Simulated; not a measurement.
# One crystal, many levels of theory: CdF2 (fluorite (111) film, 3 layers)

Wanted: a ladder of band gaps for CdF2 (fluorite (111) film, 3 layers), cheapest first.

Program: an electronic-structure code. Level of theory: density functionals, hybrids and G0W0, plane waves, PAW. Results are calculated unless marked as measured.

Report form: the programs' logs are mostly left out.

### Step 1. Starting point

The cell holds 9 atoms: 6 F and 3 Cd. Its edges and angles: a = 3.810 Å, b = 3.810 Å, c = 38.000 Å, α = 90.0°, β = 90.0°, γ = 120.0°. It derives from CdF2. Vacuum lies along c.

The structure was relaxed with LDA (ions only). The runs that relaxed it are not among those shown. The default PAW set here is soft_2. Its files were made with PBE. The Coulomb interaction is cut off across the vacuum.

### Step 2. LDA on the 6×6×1 mesh

Levels along a band path, at the cheap level, show where the edges lie and whether the meshes to come will hold them.

This step: DFT, LDA, plane waves, PAW.

File input.yaml:

```yaml
crystal:
  lattice:
    - [3.809891337, 0.0, 0.0]
    - [-1.9049456685, 3.2994626835, 0.0]
    - [0.0, 0.0, 38.0]
  atoms:
    - { symbol: F, position: [0.6666666667, 0.3333333333, 0.5595581677] }
    - { symbol: Cd, position: [0.0, 0.0, 0.5787404475] }
    - { symbol: F, position: [0.3333333333, 0.6666666667, 0.5976911257] }
    - { symbol: F, position: [0.3333333333, 0.6666666667, 0.4807942624] }
    - { symbol: Cd, position: [0.6666666667, 0.3333333333, 0.5] }
    - { symbol: F, position: [0.0, 0.0, 0.5192057376] }
    - { symbol: F, position: [0.0, 0.0, 0.4023088743] }
    - { symbol: Cd, position: [0.3333333333, 0.6666666667, 0.4212595525] }
    - { symbol: F, position: [0.6666666667, 0.3333333333, 0.4404418323] }
  periodic: [true, true, false]
kpoints:
  mp_grid: { grid: [6, 6, 1] }
  band_path:
    path:
      - [0, 0, 0]
      - [0.5, 0, 0]
      - [0.3333333333333, 0.3333333333333, 0]
      - [0, 0, 0]
    npoints: 10
hamiltonian:
  xc: lda
scf:
  occupations: { method: fermi_dirac, width: 0.02 }
  n_extra_bands: 7
output:
  eigenvalues: true
  forces: true
  stress: true
  write_density: true
  write_potential: true
  elf: true
  volumetric_format: npy
```

Started as:

```sh
$ dft run input.yaml --threads 8 --pin off --max-ram 17510MiB --backend cpu --events-out ev --progress --plain --runs-dir out
```

The job ended after 6 s (8 threads of Arm Neoverse V1, shared host; peak memory 1.4 GiB).

This step gave:

```yaml
filled_bands: 51
gap: 3.123 eV
valence_top_at: k = (0.233, 0.233, 0.000)
conduction_bottom_at: Γ
least_direct_gap: 3.416 eV
cell_height: 38 Å
thickness_between_outer_atoms: 7.425 Å
ionisation_potential_top_face: 8.348 eV
electron_affinity_top_face: 5.225 eV
```

The gap is indirect, with the least direct gap 0.29 eV higher.

### Step 3. LDA+SOC on the 6×6×1 mesh

The many-body steps leave out spin-orbit coupling, so its effect is taken from a two-component run, with twice the bands.

This step: DFT, LDA with spin-orbit coupling, plane waves, PAW.

input.yaml, the sections that differ from step 2:

```yaml
kpoints:
  mp_grid: { grid: [6, 6, 1] }
  band_path:
    path:
      - [0.0, 0.0, 0.0]
      - [0.5, 0.0, 0.0]
      - [0.3333333333, 0.3333333333, 0.0]
      - [0.2333333333, 0.2333333333, 0.0]
    npoints: 1
scf:
  occupations: { method: fixed }
  n_extra_bands: 14
magnetization:
  noncollinear: true
  spin_orbit: true
output:
  eigenvalues: true
  forces: true
  stress: true
# crystal, hamiltonian: as in step 2
```

Run time: 30 s. Hardware: 8 threads; peak memory 3.8 GiB.

This step gave:

```yaml
gap: 3.118 eV
valence_top_at: k = (0.233, 0.233, 0.000)
conduction_bottom_at: Γ
least_direct_gap: 3.354 eV
cell_height: 38 Å
thickness_between_outer_atoms: 7.425 Å
ionisation_potential_top_face: 8.344 eV
electron_affinity_top_face: 5.226 eV
```

The gap stands −0.01 eV against LDA.

### Step 4. HSE06 on the 6×6×1 mesh

HSE06 mixes in a quarter of exact exchange at short range. Exchange couples all pairs of k points, which makes a full band path dear, so levels are read on the mesh and at chosen points.

This step: DFT, HSE06, plane waves, PAW.

input.yaml, as its differences from that of step 3:

```diff
@@ -26,12 +26,7 @@
 hamiltonian:
-  xc: lda
+  xc: hse06
 scf:
   occupations: { method: fixed }
-  n_extra_bands: 14
-magnetization:
-  noncollinear: true
-  spin_orbit: true
+  n_extra_bands: 7
 output:
   eigenvalues: true
-  forces: true
-  stress: true
```

Run time: 1.7 min. Hardware: 8 threads; peak memory 8.1 GiB; 12 min of CPU time.

This step gave:

- gap: 5.431 eV
- valence top at: k = (0.233, 0.233, 0.000)
- conduction bottom at: Γ
- least direct gap: 5.762 eV
- ionisation potential (top face): 9.308 eV
- electron affinity (top face): 3.878 eV

The gap stands +2.31 eV against LDA.

### Step 5. G0W0@LDA, 6×6×1 mesh, 568 empty bands, screening to 65 eV

G0W0 replaces the xc potential by the self-energy, built once from these orbitals. Only a window of levels is corrected, while the sums run over the empty bands that the input names.

This step: G0W0 on LDA, plane waves, PAW.

input.yaml, as its differences from that of step 4:

```diff
@@ -18,15 +18,12 @@
   mp_grid: { grid: [6, 6, 1] }
-  band_path:
-    path:
-      - [0.0, 0.0, 0.0]
-      - [0.5, 0.0, 0.0]
-      - [0.3333333333, 0.3333333333, 0.0]
-      - [0.2333333333, 0.2333333333, 0.0]
-    npoints: 1
 hamiltonian:
-  xc: hse06
+  xc: lda
 scf:
   occupations: { method: fixed }
-  n_extra_bands: 7
-output:
-  eigenvalues: true
+  convergence: { dr2_threshold: 1.0e-10 }
+gw:
+  n_empty_bands: 568
+  ecut_chi: 65.0
+  qp_bands: [v3, c3]
+  qp_kpoints: band_edges
+  screening: { model: contour_deformation }
```

Run time: 5.7 min. Hardware: 8 threads; peak memory 7.6 GiB; 44 min of CPU time.

This step gave:

```yaml
bands_summed: 619
plane_waves_in_the_screening_matrix: 619
g0w0_gap_on_the_mesh: 6.328 eV
k_of_the_valence_top: 0.1667, 0.3333, 0
k_of_the_conduction_bottom: 0, 0, 0
starting_gap_on_the_mesh: 3.129 eV
least_direct_g0w0_gap_on_the_computed_points: 6.739 eV
```

The gap on the mesh goes from 3.13 eV to 6.33 eV, a correction of +3.20 eV. Between the two edge states, bare exchange in place of the xc potential would open the gap by 11.96 eV, and correlation takes back 8.77 eV.

### Step 6. Gap and cost by level

Times are wall times on 8 threads of Arm Neoverse V1, shared host, good to a factor of about two. G0W0 rows are gaps on the mesh, lowered by the amount that the mesh misses the start's edges, a rough step that assumes the same correction there, and left as they are where G0W0 moved an edge. Each GW time includes its own self-consistent start, and the row with a band path holds that path's cost.

```
   level   mesh  empty bands, cutoff  gap (eV)  least direct gap (eV)     time
     LDA  6×6×1                    -      3.12                   3.42      6 s
 LDA+SOC  6×6×1                    -      3.12                   3.35     30 s
   HSE06  6×6×1                    -      5.43                   5.76  1.7 min
G0W0@LDA  6×6×1           568, 65 eV      6.32                      -  5.7 min
```

### Step 7. Summary of results

- LDA: 3.12 eV
- LDA+SOC: 3.12 eV
- HSE06: 5.43 eV
- G0W0@LDA: 6.32 eV (619 bands)
- how G0W0 is read: gap on the mesh, lowered by the amount that the mesh misses the start's edges, a rough step that assumes the same correction there
- known limits: not at the basis limit; coarse mesh for a sheet; d shell near the gap, gap tends to lie low; no spin-orbit coupling

No functional comes within 0.25 eV of G0W0@LDA. Of the functionals, HSE06 lies nearest G0W0@LDA (−0.89 eV), at 0.30 times its time. Spin-orbit coupling changes the LDA gap by −0.005 eV; only rows marked SOC hold it. Bands and cutoff are finite, so the gap is not at the basis limit. The miss can reach some tenths of an eV and take either sign; the mesh is an error of its own. In a film the band edges may be surface states, so its gap need not approach the bulk's. At these cutoffs the gaps of films stand short of the band limit, often by tenths of an eV, while the trend with thickness is less touched. The mesh in the plane is coarse for a sheet; gap and any exciton binding can still move on denser ones. A d shell, filled or nearly so, lies near the gap. One-shot GW converges very slowly in bands there, not always from below, and on a semilocal start the gap tends to come out low; starts rich in exact exchange can overshoot instead.

[Paths, hosts, dates, memory and timing lines, banners, echoed tables and standing remarks are left out of the program output.]

[Logs are printed without paths, hosts, clocks, repeated set-up lines and the standing remarks that a program may print on its own settings, such as how far it seeks lower states.]

[Runs of the session that timed out or met a known fault of the program may be left out.]

[Cells called generated may have been cut or substituted from an entry of the Crystallography Open Database or the Materials Project.]

[Hosts, paths, dates, database ids (printed as entryN), source tags and the programs' standing remarks are cut or masked in the printed files.]
